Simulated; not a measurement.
## The honeycomb ZnO bilayer (AB) under a gate

Aim: charge, voltage and capacitance of the honeycomb ZnO bilayer (AB) in a field-effect set-up.

Method: plane-wave DFT, PBE-D3(BJ), built-in PAW.

## 1. Starting point

The cell holds 4 atoms: 2 O and 2 Zn. Its edges and angles: a = 3.290 Å, b = 3.290 Å, c = 36.800 Å, α = 90.0°, β = 90.0°, γ = 120.0°. Regions: layer 1: honeycomb ZnO, 2 atoms (1 O and 1 Zn); layer 2: honeycomb ZnO, 2 atoms (1 O and 1 Zn). Vacuum lies along c.

## 2. Relaxation

The starting cell is a guess, so the in-plane lattice and the atoms are relaxed first, with the slab cut off from its images along the normal.

File input.yaml:

```yaml
crystal:
  lattice:
    - [3.29, 0.0, 0.0]
    - [-1.645, 2.8492235785, 0.0]
    - [0.0, 0.0, 36.7999999987]
  atoms:
    - { symbol: O, position: [0.6666666667, 0.3333333333, 0.4605978261] }
    - { symbol: Zn, position: [0.3333333333, 0.6666666667, 0.4605978261] }
    - { symbol: O, position: [0.0, 0.0, 0.5394021739] }
    - { symbol: Zn, position: [0.6666666667, 0.3333333333, 0.5394021739] }
  periodic: [true, true, false]
kpoints:
  mp_grid: { grid: [12, 12, 1] }
hamiltonian:
  xc: pbe
  dispersion: d3bj
scf:
  occupations: { method: fermi_dirac, width: 0.05 }
  convergence: { dr2_threshold: 1.0e-09 }
relax:
  f_tol: 0.004
  max_steps: 90
  cell: {}
output:
  write_potential: true
  write_density: true
  volumetric_format: npy
```

Launch:

```
> dft run input.yaml --threads 8 --pin off --max-ram 16384MiB --backend cpu --events-out ev --progress --plain --runs-dir out
```

Numbers of over 12 decimals in the logs are rounded to 6 here.

Log:

```text
Warning: relax.cell: scf.convergence.dr2_threshold = 1e-9 eV is looser than the 2.40370170103e-10 eV advised for a relaxation that steers and ends on the stress (1e-10 eV for each atom of the cell: 4, times the square of relax.cell.stress_2d_tol = 0.05 N/m over 12.9 Å (the atoms' height at the walk's start and 5 Å past either face), 3.876e-2 GPa, over a crystal's default 0.05). What an SCF threshold leaves in a stress goes as its square root, and in the free energy as the threshold itself, and one threshold admits the most on a small cell: [figures from the program's tests cut] Set scf.convergence.dr2_threshold to 2.40370170103e-10 eV or tighter. [rest of the remark cut]
Engine: dft, aarch64-unknown-linux-gnu
Pseudopotentials: kind: paw
Pseudopotential: O, paw, valence charge 6, recommended cutoff 420 eV (normal), O.paw
Pseudopotential: Zn, paw, valence charge 12, recommended cutoff 420 eV (normal), Zn.paw
Functional definition: PBE
  parameter kappa = 0.804
  parameter beta = 0.066725
  exchange = pbe_x(kappa = kappa, mu = beta*pi^2/3)
  correlation = pbe_c(beta = beta)
Crystal: 4 atoms, lattice volume = 344.961 Å³
Basis set: ecut = 420 eV, 6879 PW (Γ), exchange–correlation on 48×48×500 points (8 copies of the dense FFT grid, shifted against one another)
Bands: 22, of which v1, the nominal top of the filled ones, is band 18 counted from 1 (17 counted from 0)
Symmetry: 6 space group operations
Space group: P3m1 (ITA 156), of the structure as read, at distance tolerance 7.0e-5 Å
k-points: 19 of 144 (time reversal used)
Non-local potential: O, projectors of the file, l = 0: 2, l = 1: 2, l = 2: 1
Non-local potential: Zn, projectors of the file, l = 0: 2, l = 1: 2, l = 2: 3, l = 3: 1
PAW form: soft (Blöchl's): semilocal exchange-correlation on the pseudo side does not see the compensation charge
PAW one-centre angular grid: O, 110 points (default); XC on 64 Gauss nodes
PAW one-centre angular grid: Zn, 590 points (default); XC on 64 Gauss nodes
Initial density: superposition of atomic densities (neutral atoms: chi_scale 0, normalization atom), corrected by the library's trained network
Initial wavefunctions: pseudopotential atomic-orbital guess
Functional: x = pbe(κ = 0.804, μ = 0.219515), c = pbe(β = 0.066725)
SCF iter   1: F=—  HF=-7773.407823 eV  |F-HF|=—  |Δ(HF+E_count)|=         —  Δρ=2.02e-3  dr2=1.38e-2  ethr=1.77e-3  ⟨swp⟩=10.1  Hψ=2851  notcnv=0
preconditioner: auto → Resta (q_TF=auto, 1.872 Å⁻¹)  ε∞=2.2  [insulator: Δε(μ)=1.098 eV  Ē_g=11.106 eV  σ=0.050 eV  W_gap=1.00  n_scr=20 (ndim 8)  ℏωp=12.0 eV  f_vac=0.817  D(μ)=0.00/eV (n_scr^D=0)  ε∞_Penn≈2.2  vacuum switching on, ρ_ref=8.9e-3 e/Å³]
SCF iter   2: F=—  HF=-7773.408032 eV  |F-HF|=—  |Δ(HF+E_count)|=   2.09e-4  Δρ=5.49e-4  dr2=6.06e-4  ethr=3.84e-5  ⟨swp⟩=3.1  Hψ=1171  notcnv=0
SCF iter   3: F=—  HF=-7773.408419 eV  |F-HF|=—  |Δ(HF+E_count)|=   3.87e-4  Δρ=4.56e-4  dr2=4.29e-4  ethr=1.68e-6  ⟨swp⟩=2.7  Hψ=945  notcnv=0
SCF iter   4: F=—  HF=-7773.408662 eV  |F-HF|=—  |Δ(HF+E_count)|=   2.43e-4  Δρ=1.10e-4  dr2=2.61e-5  ethr=1.19e-6  ⟨swp⟩=2.4  Hψ=846  notcnv=0
SCF iter   5: F=—  HF=-7773.408803 eV  |F-HF|=—  |Δ(HF+E_count)|=   1.41e-4  Δρ=6.68e-5  dr2=1.30e-5  ethr=7.26e-8  ⟨swp⟩=2.8  Hψ=900  notcnv=0
SCF iter   6: F=—  HF=-7773.408806 eV  |F-HF|=—  |Δ(HF+E_count)|=   3.32e-6  Δρ=1.31e-5  dr2=5.99e-7  ethr=3.61e-8  ⟨swp⟩=2.4  Hψ=738  notcnv=0
SCF iter   7: F=—  HF=-7773.408749 eV  |F-HF|=—  |Δ(HF+E_count)|=   5.71e-5  Δρ=7.61e-6  dr2=1.76e-7  ethr=1.67e-9  ⟨swp⟩=3.5  Hψ=1018  notcnv=0
SCF iter   8: F=—  HF=-7773.408749 eV  |F-HF|=—  |Δ(HF+E_count)|=   5.93e-8  Δρ=3.22e-6  dr2=2.77e-8  ethr=4.89e-10  ⟨swp⟩=2.2  Hψ=753  notcnv=0
SCF iter   9: F=—  HF=-7773.408749 eV  |F-HF|=—  |Δ(HF+E_count)|=   1.82e-8  Δρ=1.34e-6  dr2=3.72e-9  ethr=7.69e-11  ⟨swp⟩=2.6  Hψ=806  notcnv=0
SCF iter  10: F=-7773.408749 eV  HF=-7773.408749 eV  |F-HF|=3.47e-9  |Δ(HF+E_count)|=   5.53e-8  Δρ=3.79e-7  dr2=4.14e-10  ethr=2.78e-12  ⟨swp⟩=9.9  Hψ=3226  notcnv=0
SCF 1 converged in 10 iterations: F = -7773.408749 eV  dr2 = 4.14e-10
  greatest PAW one-centre occupation: 0.988 electrons in one spin orbital (limit 2), on the Zn atom at site 1 (counted from 0), in its partial waves of l = 2
relax step   1: F+E_penalty+E_count = -7773.40874880 eV  Δ(F+E_penalty+E_count) = +0.000e0 eV  max|allowed force component| = 2.254e-1 eV/Å  Δτ_max = 0.0000 Å  P = -0.857 N/m  Ω = 344.961 Å³  fix = [c, alpha, beta]  reactions: c -0.000 N/m  (10 SCF iters, accepted)
Crystal: 4 atoms, lattice volume = 344.051 Å³
Initial density: handed on by an earlier stage of this run
Initial wavefunctions: those handed on with the density
iter 1 solved again at ethr=5.17e-4 eV; its pass at ethr=3.10e-3 eV (dr2=1.86e-1 eV) is discarded
SCF iter   1: F=—  HF=-7773.470036 eV  |F-HF|=—  |Δ(HF+E_count)|=         —  Δρ=9.35e-3  dr2=1.89e-1  ethr=5.17e-4  ⟨swp⟩=2.0  Hψ=3112  notcnv=0
preconditioner: auto → Resta (q_TF=auto, 1.873 Å⁻¹)  ε∞=2.1  [insulator: Δε(μ)=1.215 eV  Ē_g=11.357 eV  σ=0.050 eV  W_gap=1.00  n_scr=20 (ndim 8)  ℏωp=12.0 eV  f_vac=0.833  D(μ)=0.00/eV (n_scr^D=0)  ε∞_Penn≈2.1  vacuum switching on, ρ_ref=9.4e-3 e/Å³]
SCF iter   2: F=—  HF=-7773.431783 eV  |F-HF|=—  |Δ(HF+E_count)|=   3.83e-2  Δρ=4.25e-3  dr2=2.32e-2  ethr=5.17e-4  ⟨swp⟩=3.9  Hψ=925  notcnv=0
SCF iter   3: F=—  HF=-7773.433425 eV  |F-HF|=—  |Δ(HF+E_count)|=   1.64e-3  Δρ=1.80e-3  dr2=6.37e-3  ethr=6.45e-5  ⟨swp⟩=2.5  Hψ=950  notcnv=0  defer=1
SCF iter   4: F=—  HF=-7773.433390 eV  |F-HF|=—  |Δ(HF+E_count)|=   3.50e-5  Δρ=9.33e-4  dr2=2.38e-3  ethr=1.77e-5  ⟨swp⟩=3.2  Hψ=1055  notcnv=0
SCF iter   5: F=—  HF=-7773.433048 eV  |F-HF|=—  |Δ(HF+E_count)|=   3.41e-4  Δρ=2.35e-4  dr2=1.37e-4  ethr=6.61e-6  ⟨swp⟩=2.8  Hψ=749  notcnv=0
SCF iter   6: F=—  HF=-7773.433031 eV  |F-HF|=—  |Δ(HF+E_count)|=   1.77e-5  Δρ=6.92e-5  dr2=1.03e-5  ethr=3.80e-7  ⟨swp⟩=2.4  Hψ=795  notcnv=0
SCF iter   7: F=—  HF=-7773.433106 eV  |F-HF|=—  |Δ(HF+E_count)|=   7.52e-5  Δρ=2.77e-5  dr2=1.77e-6  ethr=2.86e-8  ⟨swp⟩=3.1  Hψ=939  notcnv=0
SCF iter   8: F=—  HF=-7773.433048 eV  |F-HF|=—  |Δ(HF+E_count)|=   5.80e-5  Δρ=8.79e-6  dr2=2.42e-7  ethr=4.91e-9  ⟨swp⟩=2.5  Hψ=799  notcnv=0
SCF iter   9: F=—  HF=-7773.433048 eV  |F-HF|=—  |Δ(HF+E_count)|=   6.53e-8  Δρ=2.94e-6  dr2=2.14e-8  ethr=6.71e-10  ⟨swp⟩=3.0  Hψ=874  notcnv=0
SCF iter  10: F=—  HF=-7773.433048 eV  |F-HF|=—  |Δ(HF+E_count)|=   2.49e-8  Δρ=1.27e-6  dr2=4.17e-9  ethr=5.94e-11  ⟨swp⟩=2.6  Hψ=862  notcnv=0
[...]
SCF iter   3: F=—  HF=-7773.438429 eV  |F-HF|=—  |Δ(HF+E_count)|=   2.41e-4  Δρ=5.98e-4  dr2=5.13e-4  ethr=1.15e-5  ⟨swp⟩=2.4  Hψ=783  notcnv=0
SCF iter   4: F=—  HF=-7773.438585 eV  |F-HF|=—  |Δ(HF+E_count)|=   1.56e-4  Δρ=3.49e-4  dr2=3.56e-4  ethr=1.42e-6  ⟨swp⟩=2.8  Hψ=887  notcnv=0
SCF iter   5: F=—  HF=-7773.438490 eV  |F-HF|=—  |Δ(HF+E_count)|=   9.47e-5  Δρ=5.16e-5  dr2=5.58e-6  ethr=9.88e-7  ⟨swp⟩=2.4  Hψ=850  notcnv=0
SCF iter   6: F=—  HF=-7773.438585 eV  |F-HF|=—  |Δ(HF+E_count)|=   9.49e-5  Δρ=2.88e-5  dr2=2.26e-6  ethr=1.55e-8  ⟨swp⟩=2.9  Hψ=896  notcnv=0
SCF iter   7: F=—  HF=-7773.438526 eV  |F-HF|=—  |Δ(HF+E_count)|=   5.92e-5  Δρ=6.68e-6  dr2=1.23e-7  ethr=6.28e-9  ⟨swp⟩=2.5  Hψ=770  notcnv=0
SCF iter   8: F=—  HF=-7773.438526 eV  |F-HF|=—  |Δ(HF+E_count)|=   2.41e-8  Δρ=2.47e-6  dr2=1.04e-8  ethr=3.41e-10  ⟨swp⟩=3.3  Hψ=954  notcnv=0
SCF iter   9: F=—  HF=-7773.438526 eV  |F-HF|=—  |Δ(HF+E_count)|=   1.44e-8  Δρ=9.10e-7  dr2=2.11e-9  ethr=2.88e-11  ⟨swp⟩=2.6  Hψ=811  notcnv=0
SCF iter  10: F=-7773.438526 eV  HF=-7773.438526 eV  |F-HF|=1.73e-11  |Δ(HF+E_count)|=  2.29e-10  Δρ=3.70e-7  dr2=2.46e-10  ethr=2.78e-12  ⟨swp⟩=9.9  Hψ=3329  notcnv=0
SCF 3 converged in 10 iterations: F = -7773.438526 eV  dr2 = 2.46e-10
relax step   3: F+E_penalty+E_count = -7773.43852612 eV  Δ(F+E_penalty+E_count) = -5.478e-3 eV  max|allowed force component| = 2.540e-2 eV/Å  Δτ_max = 0.0836 Å  P = -0.098 N/m  Ω = 344.660 Å³  energy of the carried Pulay correction = +1.648e-4 eV  fix = [c, alpha, beta]  reactions: c -0.000 N/m  (10 SCF iters, accepted)
[...]
relax step   4: F+E_penalty+E_count = -7773.43960419 eV  Δ(F+E_penalty+E_count) = -1.078e-3 eV  max|allowed force component| = 4.932e-3 eV/Å  Δτ_max = 0.0227 Å  P = +0.053 N/m  Ω = 344.679 Å³  energy of the carried Pulay correction = +1.544e-4 eV  fix = [c, alpha, beta]  reactions: c +0.000 N/m  (8 SCF iters, accepted)
[...]
relax step   5: F+E_penalty+E_count = -7773.43922886 eV  Δ(F+E_penalty+E_count) = +3.753e-4 eV  max|allowed force component| = 3.222e-3 eV/Å  Δτ_max = 0.0034 Å  P = -0.180 N/m  Ω = 345.318 Å³  energy of the carried Pulay correction = -1.949e-4 eV  fix = [c, alpha, beta]  (8 SCF iters, rejected (line search))
[...]
relax step   6: F+E_penalty+E_count = -7773.43957224 eV  Δ(F+E_penalty+E_count) = +3.194e-5 eV  max|allowed force component| = 3.097e-3 eV/Å  Δτ_max = 0.0018 Å  P = +0.022 N/m  Ω = 344.788 Å³  energy of the carried Pulay correction = +9.468e-5 eV  fix = [c, alpha, beta]  reactions: c +0.000 N/m  (8 SCF iters, accepted)
Initial wavefunctions: pseudopotential atomic-orbital guess (no wavefunctions were taken with the density)
iter 1 solved again at ethr=6.13e-7 eV; its pass at ethr=3.10e-3 eV (dr2=2.21e-4 eV) is discarded
SCF iter   1: F=—  HF=-7773.439479 eV  |F-HF|=—  |Δ(HF+E_count)|=         —  Δρ=3.76e-6  dr2=1.53e-8  ethr=6.13e-7  ⟨swp⟩=4.5  Hψ=4708  notcnv=0
eigensolver tolerance schedule: the retry pair's looser diagonalisation over-reported the residual by 14412.84 of it (diagonalisation noise at an unbounded share of the residual, at the tolerance the schedule requests for it); recorded, not acted on — ethr = c·dr2/N_el stays at c = 1.0e-1
preconditioner: auto → Resta (q_TF=auto, 1.872 Å⁻¹)  ε∞=2.1  [insulator: Δε(μ)=1.011 eV  Ē_g=11.214 eV  σ=0.050 eV  W_gap=1.00  n_scr=20 (ndim 8)  ℏωp=12.0 eV  f_vac=0.824  D(μ)=0.00/eV (n_scr^D=0)  ε∞_Penn≈2.1  vacuum switching on, ρ_ref=9.1e-3 e/Å³]
SCF iter   2: F=—  HF=-7773.439464 eV  |F-HF|=—  |Δ(HF+E_count)|=   1.47e-5  Δρ=2.20e-6  dr2=8.40e-9  ethr=4.25e-11  ⟨swp⟩=4.7  Hψ=1571  notcnv=0
SCF iter   3: F=—  HF=-7773.439464 eV  |F-HF|=—  |Δ(HF+E_count)|=   2.43e-9  Δρ=1.07e-6  dr2=1.04e-9  ethr=2.33e-11  ⟨swp⟩=2.0  Hψ=717  notcnv=0
SCF iter   4: F=-7773.439464 eV  HF=-7773.439464 eV  |F-HF|=3.09e-11  |Δ(HF+E_count)|=  9.00e-10  Δρ=3.82e-7  dr2=1.51e-10  ethr=2.78e-12  ⟨swp⟩=15.4  Hψ=3748  notcnv=0
SCF 7 converged in 4 iterations: F = -7773.439464 eV  dr2 = 1.51e-10
relax step   7: F+E_penalty+E_count = -7773.43946384 eV  Δ(F+E_penalty+E_count) = +1.084e-4 eV  max|allowed force component| = 3.089e-3 eV/Å  Δτ_max = 0.0000 Å  P = +0.022 N/m  Ω = 344.788 Å³  fix = [c, alpha, beta]  reactions: c +0.000 N/m  stress off target by 2.24e-2 N/m on what of the cell is left free  SCF on the basis re-selected at this cell (its energy is not comparable with the rows above)  (4 SCF iters)
basis re-selected at this cell: Δ(F+E_penalty+E_count) = +1.084e-4 eV, ΔP = +0.001 N/m vs the last step (what re-selecting the basis moved, of the pressure what is left beyond the Pulay correction that the steps carried, after the strain that the cell walked since its last selection, with what the two solves' SCF thresholds leave and, on support functions, any second-order correction that the steps lacked; it is no m [...]
WARN: The output density's exchange-correlation potential varies sharply where the density is thin. Do not read a vacuum level from v_tot or v_xc, or from such a field of the output density. On a cell that repeats whose density bears no net charge and no dipole along the vacuum's axis use v_es (v_loc + v_h of the components); under efield.dipole_correction with no amplitude use v_es + v_field, which holds any externa [...]
SCF converged after 4 iterations
Free energy (F): -7773.439464 eV
Harris-Foulkes:  -7773.439464 eV  (|F-HF|=3.09e-11)
Internal energy: -7773.439463 eV  (E = F + TS)
E sigma→0 (E₀):  -7773.439463 eV
Entropy (-TS):   -0.000001 eV (-0.000 meV/atom)
Fermi energy:    -4.587316 eV
--- Per-component energies (eV) ---
  E_band       = -389.778195
  E_kinetic    = 609.222982
  E_local      = -99661.847889  (includes V_loc(G=0)·N_el)
  E_nonlocal   = 1332.337870
  E_hartree    = 49246.653312
  E_xc         = -419.107207
  E_vxc        = -288.519199  (∫ρ·V_xc dr)
  E_paw        = -3977.476913  (= ΣΔE_a)
  E_vpaw       = -874.282754  (= ΣTr[D̂ρ^β])
  E_aug_tail   = 0.004193  (compensation charges beyond the density's cutoff)
  E_ewald      = 45097.322096
  E_disp       = -0.547908  (pairwise vdW)
  E_smearing   = -0.000001  (= −TS)
  E_closure    = 0.000000  (closes the sum)
  Σ components = -7773.439464   (vs F -7773.439464, Δ=0.00e0)
--- Forces (eV/Å), atoms counted from 1 ---
  atom   1  O      0.00000000    -0.00000000     0.00209671
  atom   2  Zn    -0.00000000     0.00000000     0.00308855
  atom   3  O      0.00000000    -0.00000000    -0.00259664
  atom   4  Zn    -0.00000000     0.00000000    -0.00259028
  max |Σ_I F_I| component: 1.67e-6 eV/Å
--- 2D stress c σ (N/m, compression-positive) ---
        0.022397      -0.000000      -0.000000
       -0.000000       0.022397       0.000000
       -0.000000       0.000000       0.000000
  P = ½ c Tr σ = 0.0224 N/m
--- Band table (eV; the first three rows and the last of 19) ---
  k-point 0: bands = [... 14 lower, -5.7360, -5.7360, -5.1167, -5.1167, -4.1058, -2.2890, -0.5976, -0.1142]
  k-point 1: bands = [... 14 lower, -6.0699, -5.8550, -5.4747, -5.2323, -3.6537, -2.0527, -0.4733, 0.0010]
  k-point 2: bands = [... 14 lower, -6.5883, -6.1795, -6.0967, -5.5477, -2.8432, -1.5180, -0.1368, 0.3391]
  k-point 18: bands = [... 14 lower, -8.7822, -8.5843, -6.4804, -5.8385, 0.8463, 1.5881, 2.2301, 2.4192]
  the weakly bound empty levels are not read free of the cell's end (no_gap_told)
--- Relaxed structure (6 steps of the walk, 5 accepted, 1 SCFs on fresh bases) ---
  F+E_penalty+E_count = -7773.43946384 eV   max|allowed force component| = 3.089e-3 eV/Å   (the final SCF, on the basis selected at the relaxed cell)
  cell:  # Å, volume = 344.7882 Å³
    - [3.289175, 0.0, 0]
    - [-1.644587, 2.848509, 0]
    - [0, 0, 36.7999999987]
  atoms:
    - { symbol: O, position: [0.666667, 0.333333, 0.463675] }
    - { symbol: Zn, position: [0.333333, 0.666667, 0.464826] }
    - { symbol: O, position: [-2.5981930590405882e-17, -1.9781593114179393e-17, 0.536729] }
    - { symbol: Zn, position: [0.666667, 0.333333, 0.534770] }
```

It took 16 s on 8 threads of Arm Neoverse V1, shared host; peak memory 0.82 GiB.

Relaxation path:

| step | energy less that of the first step (eV) | largest force component (eV/Å) | volume (Å³) |
| --- | --- | --- | --- |
| 1 | 0.0000 | 0.2254 | 344.96 |
| 2 | -0.0243 | 0.1732 | 344.05 |
| 3 | -0.0298 | 0.0254 | 344.66 |
| 4 | -0.0309 | 0.0049 | 344.68 |
| 5 | -0.0305 | 0.0032 | 345.32 |
| 6 | -0.0308 | 0.0031 | 344.79 |
| 7* | -0.0307 | 0.0031 | 344.79 |

Relaxation steps marked * repeat the geometry before them on a plane-wave basis chosen anew for their cell, so energy and pressure can jump there. Relaxation step 5 was tried and not accepted.

Forces are held to the 6 operations that the run works with; a distortion that breaks them can't arise in this run.

```
cell as run  before  after  change
      a (Å)   3.290  3.289  -0.0 %
      b (Å)   3.290  3.289  -0.0 %
```

The atoms that moved most (Å, along periodic axes as changes of fractional coordinates times the final cell, across vacuum about the mean position):

```csv
atom,dx,dy,dz,length
Zn4,0.000,0.000,-0.170,0.170
Zn2,0.000,0.000,0.156,0.156
O1,0.000,0.000,0.113,0.113
O3,0.000,0.000,-0.098,0.098
```

Final coordinates:

```xyz
4
Lattice="3.2892 0.0000 0.0000 -1.6446 2.8485 0.0000 0.0000 0.0000 36.8000" Properties=species:S:1:pos:R:3
O     1.6446    0.9495   17.0632
Zn    0.0000    1.8990   17.1056
O     0.0000    0.0000   19.7516
Zn    1.6446    0.9495   19.6796
```

The lattice constant a goes from 3.290 to 3.289 Å.

(Continued in part 2 of 4.)

[Logs are printed without paths, hosts, clocks, repeated set-up lines and the standing remarks that a program may print on its own settings, such as how far it seeks lower states.]

[Hosts, paths, dates, database ids (printed as entryN), source tags and the programs' standing remarks are cut or masked in the printed files.]

[Maps of the electrostatic potential energy from the program leave out the sawtooth potential of an applied field or a dipole correction, so their vacuum need not be flat; planar profiles and work functions include it.]
